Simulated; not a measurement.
# Stack of 2H-NbS2 under blue phosphorene, shifted by a third of the diagonal in a perpendicular field, part 2 of 4

Wanted: the out-of-plane response of the stack of 2H-NbS2 under blue phosphorene, shifted by a third of the diagonal. A positive field points along +c.

Plane-wave DFT, PBE-D3(BJ), built-in PAW.

So far. Step 2 (Relaxation): The lattice constant a goes from 3.310 to 3.291 Å.

### 3. Single point, field 0, start network

A sawtooth potential applies the field, turning back in the middle of the vacuum. With the dipole correction the typed value is the field outside the slab. The induced dipole is small, so the SCF threshold is tight.

The cell differs from the one that the last finished run ended in (c 46.365 → 25.082 Å).

input.yaml reads:

```yaml
crystal:
  lattice:
    - [3.2907154349, 0.0, 0.0]
    - [-1.6453577174, 2.8498431632, 0.0]
    - [0.0, 0.0, 25.0821980418]
  atoms:
    - { symbol: S, position: [0.3333333333, 0.6666666667, 0.3588202272] }
    - { symbol: Nb, position: [0.0, 0.0, 0.4219223277] }
    - { symbol: S, position: [0.3333333333, 0.6666666667, 0.4845385034] }
    - { symbol: P, position: [0.0, 0.0, 0.5922802184] }
    - { symbol: P, position: [0.6666666667, 0.3333333333, 0.6411797728] }
kpoints:
  mp_grid: { grid: [18, 18, 1] }
  band_path:
    path: [[0, 0, 0], [0.5, 0, 0], [0.33333333, 0.33333333, 0], [0, 0, 0]]
    npoints: 16
hamiltonian:
  xc: pbe
  dispersion: d3bj
scf:
  occupations: { method: fermi_dirac, width: 0.02585 }
  convergence: { dr2_threshold: 1.0e-10 }
efield:
  axis: 3
  dipole_correction: true
  ramp_position: 0.97
  ramp_width: 0.06
  amplitude: 0
output:
  dos: { projected: true, e_range: [-6, 5] }
  bader: true
  write_potential: true
  write_density: true
  volumetric_format: npy
  elf: true
```

Launch:

```console
$ dft run input.yaml --threads 4 --pin off --max-ram 6144MiB --backend cpu --events-out ev --progress --plain --runs-dir out
```

Numbers of over 12 decimals in the logs are rounded to 6 here.

The log of the run:

```text
[...]
Crystal: 5 atoms, lattice volume = 235.221 Å³
Basis set: ecut = 420 eV, 4667 PW (Γ)
Bands: 23, of which v1, the nominal top of the filled ones, is band 18 counted from 1 (17 counted from 0)
Symmetry: 6 space group operations
[...]
k-points: 37 of 324 (time reversal used)
[...]
SCF iter   1: F=—  HF=-7872.548433 eV  |F-HF|=—  |Δ(HF+E_count)|=         —  Δρ=3.25e-3  dr2=2.92e-1  ethr=1.77e-3  p=0.045 e·Å  D=3.44e-2 V/Å  ΔV_dip=-0.86 eV  dr2_dipole=6.29e-2  V_vac-E_F(+/−)=4.95/5.81 eV  ⟨swp⟩=10.4  Hψ=5907  notcnv=0
efield: sawtooth ramp at fractional position 0.9700 (set: `efield.ramp_position`, or a place that a band, a saddle search or an elastic batch's reference lends), width 0.0600; the density the first Hamiltonian is built on has a dipole p = 0.045 e·Å; the dipole correction subtracts the counter field D = 3.44e-2 V/Å, which shifts the + side's vacuum level by -0.86 eV against the − side's; the planar-averaged density in the ramp window peaks in size at 1.9e-5 e/Å³
[...]
SCF iter   2: F=—  HF=-7873.142133 eV  |F-HF|=—  |Δ(HF+E_count)|=   5.94e-1  Δρ=1.78e-2  dr2=1.82e1  ethr=8.33e-4  p=-0.078 e·Å  D=-6.04e-2 V/Å  ΔV_dip=1.51 eV  dr2_dipole=7.15e0  V_vac-E_F(+/−)=7.23/5.72 eV  ⟨swp⟩=3.5  Hψ=1632  notcnv=0  defer=37  recentre
[...]
SCF iter  14: F=-7872.519637 eV  HF=-7872.519637 eV  |F-HF|=9.09e-12  |Δ(HF+E_count)|=  4.09e-11  Δρ=5.51e-8  dr2=1.78e-11  ethr=1.00e-12  p=0.031 e·Å  D=2.40e-2 V/Å  ΔV_dip=-0.60 eV  dr2_dipole=5.55e-12  V_vac-E_F(+/−)=5.59/6.19 eV  ⟨swp⟩=10.1  Hψ=2743  notcnv=0
SCF 1 converged in 14 iterations: F = -7872.519637 eV  dr2 = 1.78e-11
[...]
NSCF: frozen V_eff on 49 k-points
efield: sawtooth ramp at fractional position 0.9700 (kept from the solve that this one continues, or follows in the run), width 0.0600; the density the first Hamiltonian is built on has a dipole p = 0.031 e·Å; the dipole correction subtracts the counter field D = 2.40e-2 V/Å, which shifts the + side's vacuum level by -0.60 eV against the − side's; the planar-averaged density in the ramp window peaks in size at 3.7e-7 e/Å³
[...]
SCF converged after 14 iterations
Free energy (F): -7872.519637 eV
[...]
Internal energy: -7872.511875 eV  (E = F + TS)
E sigma→0 (E₀):  -7872.515756 eV
Entropy (-TS):   -0.007762 eV (-1.552 meV/atom)
Fermi energy:    -0.120866 eV
Dipole field:    D = 0.024000 V/Å  (p = 0.031199 e·Å, saw-weighted, corrected)
Work function:   Φ+ = 5.5878 eV   Φ− = 6.1898 eV
Levels:          The Fermi level and band energies are counted from a zero that moves with the ramp; work functions are not
[...]
--- Band table (eV; the first three rows and the last of 37) ---
  k-point 0: bands = [... 14 lower, -0.8970, -0.8970, -0.2401, 1.0997, 2.8925, 2.8925, 3.0182, 3.0714, ... 1 higher]
  k-point 1: bands = [... 14 lower, -1.2459, -1.0098, -0.2121, 1.0299, 2.8597, 2.9449, 3.0023, 3.1143, ... 1 higher]
  k-point 2: bands = [... 14 lower, -1.2944, -1.2685, -0.1762, 0.7951, 2.6747, 2.9043, 2.9291, 2.9625, ... 1 higher]
  k-point 36: bands = [... 14 lower, -2.3730, -2.0225, -1.9401, 0.4847, 1.7180, 2.2727, 3.3945, 4.2102, ... 1 higher]
--- Bader charges: 5 sites ---
  site symbol  charge [e]  shift [e]
     0      S     -0.8041     0.0008
     1     Nb      1.5943     0.0016
     2      S     -0.8378     0.0008
     3      P      0.0559     0.0000
     4      P     -0.0083     0.0000
  estimated error of the sums over rays = 7.6e-4 e
```

Wall time 21 s (4 threads of Arm Neoverse V1, shared host); peak memory 0.62 GiB; 81 s of CPU time.

Numbers from this step:

```
energy at zero smearing        : -7872.5158 eV
work function, upper face      : 5.588 eV
work function, lower face      : 6.190 eV
dipole along the normal        : 0.03120 e·Å
step between the vacuum levels : -0.6020 eV
```

Running mean over a fixed 2.6 Å (it still follows the layers) of the planar mean; the ramp of the sawtooth is left out. The electron's electrostatic potential energy less the Fermi level by z:

z (Å), electron's electrostatic potential energy less the Fermi level (eV) and a bar from the least value:
```
      3.5        6.2 ##############################
      4.0        6.2 ##############################
      4.5        6.2 ##############################
      5.0        6.2 ##############################
      5.5        6.2 ##############################
      6.0        6.2 ##############################
      6.5        6.0 ##############################
      7.0        5.5 #############################
      7.5        3.7 #########################
      8.0        1.3 #####################
      8.5       -1.0 #################
      9.0       -4.1 ###########
      9.5       -8.2 ####
     10.0      -10.1 
     10.5      -10.1 
     11.0      -10.2 
     11.5       -9.4 ##
     12.0       -5.8 ########
     12.5       -2.4 ##############
     13.0       -1.2 #################
     13.5       -1.5 ################
     14.0       -2.7 ##############
     14.5       -4.8 ##########
     15.0       -7.7 #####
     15.5       -9.0 ##
     16.0       -7.3 #####
     16.5       -4.2 ###########
     17.0       -1.3 ################
     17.5        1.9 ######################
     18.0        4.4 ###########################
     18.5        5.3 ############################
     19.0        5.5 #############################
     19.5        5.6 #############################
     20.0        5.6 #############################
     20.5        5.6 #############################
     21.0        5.6 #############################
     21.5        5.6 #############################
     22.0        5.6 #############################
```

The density of states has structure finer than the step of the table below, so its rows give means over 0.25 eV, whole bins alone (the curve runs from -6 to 1.99 eV). Peaks (eV: height): -4.460: 8.78, -3.790: 8.74, -3.300: 7.39, -2.750: 14.6, -1.290: 7.29, -1.090: 7.59, -0.050: 12.2.

The density of states by energy, zero at the Fermi level; means over each step:

```csv
energy (eV),density of states (states/eV a cell)
-5.75,0.301
-5.50,0.342
-5.25,2.03
-5.00,3.50
-4.75,3.46
-4.50,3.79
-4.25,2.70
-4.00,2.06
-3.75,5.06
-3.50,3.54
-3.25,4.46
-3.00,3.06
-2.75,6.27
-2.50,3.30
-2.25,2.41
-2.00,2.96
-1.75,4.53
-1.50,4.63
-1.25,5.44
-1.00,3.40
-0.75,0.948
-0.50,0.896
-0.25,3.66
0.00,4.45
0.25,1.33
0.50,0.763
0.75,0.311
1.00,0.289
1.25,0.0932
1.50,0.511
1.75,0.974
```

Projected DOS per atom over height of the atomic layer and energy from the Fermi level. Layers: S Nb S P P from below.

Values in states/eV, 22 rows by 5 columns, each cell a mean:
```
0.01 0.06 0.02 0.41 0.39
0.00 0.01 0.01 0.15 0.14
0.02 0.11 0.06 0.02 0.02
0.03 0.20 0.07 0.02 0.02
0.11 0.77 0.13 0.02 0.02
0.65 2.10 0.35 0.40 0.37
0.21 0.86 0.15 0.41 0.38
0.02 0.04 0.06 0.42 0.40
1.42 0.39 1.19 0.66 0.80
1.61 0.69 1.21 0.57 0.61
1.27 0.76 1.03 0.46 0.38
0.58 0.66 0.70 0.30 0.35
1.02 0.99 1.05 0.40 0.62
0.94 0.74 0.91 0.73 0.86
0.98 0.71 0.81 0.57 0.66
1.04 0.93 1.43 0.58 0.62
0.50 0.45 0.52 0.52 0.55
1.23 0.92 0.67 0.60 0.52
0.42 0.72 0.91 0.44 0.36
0.35 0.67 1.08 0.66 0.48
0.04 0.06 0.11 0.18 0.17
0.00 0.00 0.00 0.11 0.10
```
Columns: height of the atomic layer (Å) from 9 to 16.1 (not evenly spaced); rows upwards: energy from the Fermi level (eV) from -5.96 to 1.96.

The electronic bands at the labelled points (eV, zero at the Fermi level):

| point | band 14 | band 15 | band 16 | band 17 | band 18 | band 19 | band 20 | band 21 |
| --- | --- | --- | --- | --- | --- | --- | --- | --- |
| Γ | -1.15 | -0.78 | -0.78 | -0.12 | 1.22 | 3.01 | 3.01 | 3.14 |
| halfway | -2.03 | -1.51 | -1.30 | -0.21 | -0.04 | 1.78 | 2.85 | 3.02 |
| M | -2.72 | -2.04 | -1.32 | -0.96 | -0.15 | 1.46 | 3.01 | 3.17 |
| halfway | -2.71 | -2.17 | -1.78 | -1.44 | 0.20 | 2.59 | 2.94 | 3.52 |
| K | -2.86 | -2.25 | -1.90 | -1.82 | 0.61 | 1.84 | 2.39 | 3.52 |
| halfway | -2.75 | -1.72 | -0.99 | -0.26 | -0.12 | 2.43 | 3.08 | 3.19 |
| Γ | -1.15 | -0.78 | -0.78 | -0.12 | 1.22 | 3.01 | 3.01 | 3.14 |

ELF in the ca plane at fractional y = 1.000, with atoms of Nb and P within 0.2 Å of it. It is the smooth field of the valence electrons, not physical close to the nuclei.

Ten even steps from '0' (0.00) to '9' (0.95), each cell a mean:
```
00000000011167576111015992045310000000000000
00000001233236763243103897677532100000000000
00000024567522223576411467777665421000000000
00000246788752225788731123456677752100000000
00000247888763236788741012356678753100000000
00000135777642124677621245667677642000000000
00000012455324542355312688787543210000000000
00000000122157774122004995366421000000000000
00000000011166266210016991025310000000000000
```
Columns run along c (16.0 Å, from fractional 0.22 to 0.86 of the cell), rows up along a (3.3 Å). Atoms in or near the plane, at fractional coordinates: Nb at (0.42, 0.00), P at (0.59, 0.00).

Electrostatic potential energy in the ca plane at fractional y = 1.000, with atoms of Nb and P within 0.2 Å of it. With pseudopotentials it is smooth inside the atoms' cores, unlike the true potential.

Ten even steps from '0' (-60 eV) to '9' (6 eV), each cell a mean:
```
99999999999999999999985000268999985000589999
99999999999999999999987412589999997535789999
99999999999999999999988767888999999888888999
99999999999999999998889888988899999998888899
99999999999999999998889999988889999999878899
99999999999999999999888888888899999988888999
99999999999999999999988644789999998767889999
99999999999999999999986100379999996202689999
99999999999999999999984000168999984000589999
```
Columns run along c (16.0 Å, from fractional 0.07 to 0.71 of the cell; values clipped at the 3rd and 97th percentile), rows up along a (3.3 Å). Atoms in or near the plane, at fractional coordinates: Nb at (0.42, 0.00), P at (0.59, 0.00).

Valence density in the ca plane at fractional y = 1.000, with atoms of Nb and P within 0.2 Å of it. It is the smooth field of the valence electrons, not physical close to the nuclei.

Ten steps, logarithmic in the rise over the least value, from '0' (0.0 e/Å³) to '9' (5.0 e/Å³), each cell a mean:
```
00000000000000000012246999853211245535542110
00000000000000000112345788643322234555543210
00000000000000000123444555444432223445444321
00000000000000001234554333445543112234444321
00000000000000001234554333445543111234444321
00000000000000000134444444444432122344444321
00000000000000000123344677544332234555543210
00000000000000000012346899753221245555543210
00000000000000000011247999853211245424542100
```
Columns run along c (16.0 Å, from fractional 0.07 to 0.71 of the cell), rows up along a (3.3 Å). Atoms in or near the plane, at fractional coordinates: Nb at (0.42, 0.00), P at (0.59, 0.00).

The work function of the upper face is 5.59 eV.

### 4. Single point, field 0.1 V/Å

input.yaml: that of step 3 with these lines changed.

```diff
@@ -25,8 +25,6 @@
   dipole_correction: true
-  ramp_position: 0.97
-  ramp_width: 0.06
-  amplitude: 0
+  ramp_position: 0.951
+  ramp_width: 0.0989
+  amplitude: 0.1
 output:
-  dos: { projected: true, e_range: [-6, 5] }
-  bader: true
   write_potential: true
@@ -34,2 +32 @@
   volumetric_format: npy
-  elf: true
```

The log of the run:

```text
[...]
Crystal: 5 atoms, lattice volume = 235.221 Å³
Basis set: ecut = 420 eV, 4667 PW (Γ)
Bands: 23, of which v1, the nominal top of the filled ones, is band 18 counted from 1 (17 counted from 0)
Symmetry: 6 space group operations
[...]
k-points: 37 of 324 (time reversal used)
[...]
k-point 0: bands = [... 14 lower, -0.8843, -0.8843, -0.2320, 1.1073, 2.8996, 2.8996, 3.0315, 3.0754, ... 1 higher]
  k-point 1: bands = [... 14 lower, -1.2384, -0.9972, -0.2045, 1.0372, 2.8687, 2.9514, 3.0061, 3.1171, ... 1 higher]
  k-point 2: bands = [... 14 lower, -1.2819, -1.2618, -0.1684, 0.8019, 2.6887, 2.9035, 2.9337, 2.9694, ... 1 higher]
  k-point 36: bands = [... 14 lower, -2.3544, -2.0241, -1.9312, 0.4902, 1.7344, 2.2791, 3.3993, 4.2143, ... 1 higher]
[key lines of the parts left out:]
SCF converged after 12 iterations
Free energy (F): -7872.525170 eV
Fermi energy:    -0.114881 eV
Dipole field:    D = 0.061118 V/Å  (p = 0.079448 e·Å, saw-weighted, corrected)
```

Wall time 10 s (4 threads); peak memory 0.59 GiB; 40 s of CPU time.

The dipole is 0.0794 e·Å, 0.0482 e·Å from its value without field.

### 5. Atoms held, field -0.1 V/Å

input.yaml: that of step 4 with these lines changed.

```diff
@@ -27,3 +27,3 @@
   ramp_width: 0.0989
-  amplitude: 0.1
+  amplitude: -0.1
 output:
```

The log of the run:

```text
[...]
Crystal: 5 atoms, lattice volume = 235.221 Å³
Basis set: ecut = 420 eV, 4667 PW (Γ)
Bands: 23, of which v1, the nominal top of the filled ones, is band 18 counted from 1 (17 counted from 0)
Symmetry: 6 space group operations
[...]
k-points: 37 of 324 (time reversal used)
[...]
k-point 0: bands = [... 14 lower, -0.9103, -0.9103, -0.2485, 1.0920, 2.8852, 2.8852, 3.0043, 3.0671, ... 1 higher]
  k-point 1: bands = [... 14 lower, -1.2535, -1.0231, -0.2200, 1.0225, 2.8502, 2.9383, 2.9982, 3.1092, ... 1 higher]
  k-point 2: bands = [... 14 lower, -1.3075, -1.2754, -0.1842, 0.7883, 2.6600, 2.9048, 2.9246, 2.9555, ... 1 higher]
  k-point 36: bands = [... 14 lower, -2.3922, -2.0208, -1.9493, 0.4792, 1.7010, 2.2663, 3.3895, 4.2060, ... 1 higher]
[key lines of the parts left out:]
SCF converged after 13 iterations
Free energy (F): -7872.518930 eV
Fermi energy:    -0.126767 eV
Dipole field:    D = -0.013114 V/Å  (p = -0.017047 e·Å, saw-weighted, corrected)
```

Wall time 11 s (4 threads); peak memory 0.59 GiB.

The dipole is -0.0170 e·Å, -0.0482 e·Å from its value without field.

### 6. Atoms held, field 0.5 V/Å

input.yaml: that of step 5 with these lines changed.

```diff
@@ -25,5 +25,5 @@
   dipole_correction: true
-  ramp_position: 0.951
-  ramp_width: 0.0989
-  amplitude: -0.1
+  ramp_position: 0.8858
+  ramp_width: 0.2291
+  amplitude: 0.5
 output:
```

The log of the run:

```text
[...]
Crystal: 5 atoms, lattice volume = 235.221 Å³
Basis set: ecut = 420 eV, 4667 PW (Γ)
Bands: 23, of which v1, the nominal top of the filled ones, is band 18 counted from 1 (17 counted from 0)
Symmetry: 6 space group operations
[...]
k-points: 37 of 324 (time reversal used)
[...]
k-point 0: bands = [... 14 lower, -0.8455, -0.8455, -0.2093, 1.1305, 2.9207, 2.9207, 3.0724, 3.0841, ... 1 higher]
  k-point 1: bands = [... 14 lower, -1.2143, -0.9584, -0.1835, 1.0597, 2.8953, 2.9705, 3.0112, 3.1221, ... 1 higher]
  k-point 2: bands = [... 14 lower, -1.2434, -1.2432, -0.1465, 0.8227, 2.7325, 2.8907, 2.9457, 2.9901, ... 1 higher]
  k-point 36: bands = [... 14 lower, -2.2913, -2.0363, -1.9043, 0.5063, 1.7893, 2.2990, 3.4108, 4.2245, ... 1 higher]
[key lines of the parts left out:]
SCF converged after 13 iterations
Free energy (F): -7872.595565 eV
Fermi energy:    -0.096749 eV
Dipole field:    D = 0.209697 V/Å  (p = 0.272589 e·Å, saw-weighted, corrected)
```

Run time: 10 s. Hardware: 4 threads; peak memory 0.59 GiB; 41 s of CPU time.

The dipole is 0.273 e·Å, 0.241 e·Å from its value without field.

### 7. Atoms held, field -0.3 V/Å

input.yaml: that of step 6 with these lines changed.

```diff
@@ -25,6 +25,8 @@
   dipole_correction: true
-  ramp_position: 0.8858
-  ramp_width: 0.2291
-  amplitude: 0.5
+  ramp_position: 0.9481
+  ramp_width: 0.1046
+  amplitude: -0.3
 output:
+  dos: { projected: true, e_range: [-6, 5] }
+  bader: true
   write_potential: true
@@ -32 +34,2 @@
   volumetric_format: npy
+  elf: true
```

The log of the run:

```text
[...]
Crystal: 5 atoms, lattice volume = 235.221 Å³
Basis set: ecut = 420 eV, 4667 PW (Γ)
Bands: 23, of which v1, the nominal top of the filled ones, is band 18 counted from 1 (17 counted from 0)
Symmetry: 6 space group operations
[...]
k-points: 37 of 324 (time reversal used)
[...]
k-point 36: bands = [... 14 lower, -2.4350, -2.0197, -1.9712, 0.4662, 1.6627, 2.2514, 3.3766, 4.1953, ... 1 higher]
--- Bader charges: 5 sites ---
  site symbol  charge [e]  shift [e]
     0      S     -0.7907     0.0008
     1     Nb      1.5973     0.0016
     2      S     -0.8394     0.0008
     3      P      0.0589     0.0001
     4      P     -0.0261     0.0001
  estimated error of the sums over rays = 7.2e-4 e
[key lines of the parts left out:]
SCF converged after 13 iterations
Free energy (F): -7872.531991 eV
Fermi energy:    -0.140599 eV
Dipole field:    D = -0.087370 V/Å  (p = -0.113574 e·Å, saw-weighted, corrected)
```

It took 21 s on 4 threads; peak memory 0.6 GiB.

The dipole is -0.114 e·Å, -0.145 e·Å from its value without field.

(Part 2 of 4 ends here.)

[Logs are printed without paths, hosts, clocks, repeated set-up lines and the standing remarks that a program may print on its own settings, such as how far it seeks lower states.]

[Hosts, paths, dates, database ids (printed as entryN), source tags and the programs' standing remarks are cut or masked in the printed files.]

[Maps of the electrostatic potential energy from the program leave out the sawtooth potential of an applied field or a dipole correction, so their vacuum need not be flat; planar profiles and work functions include it.]
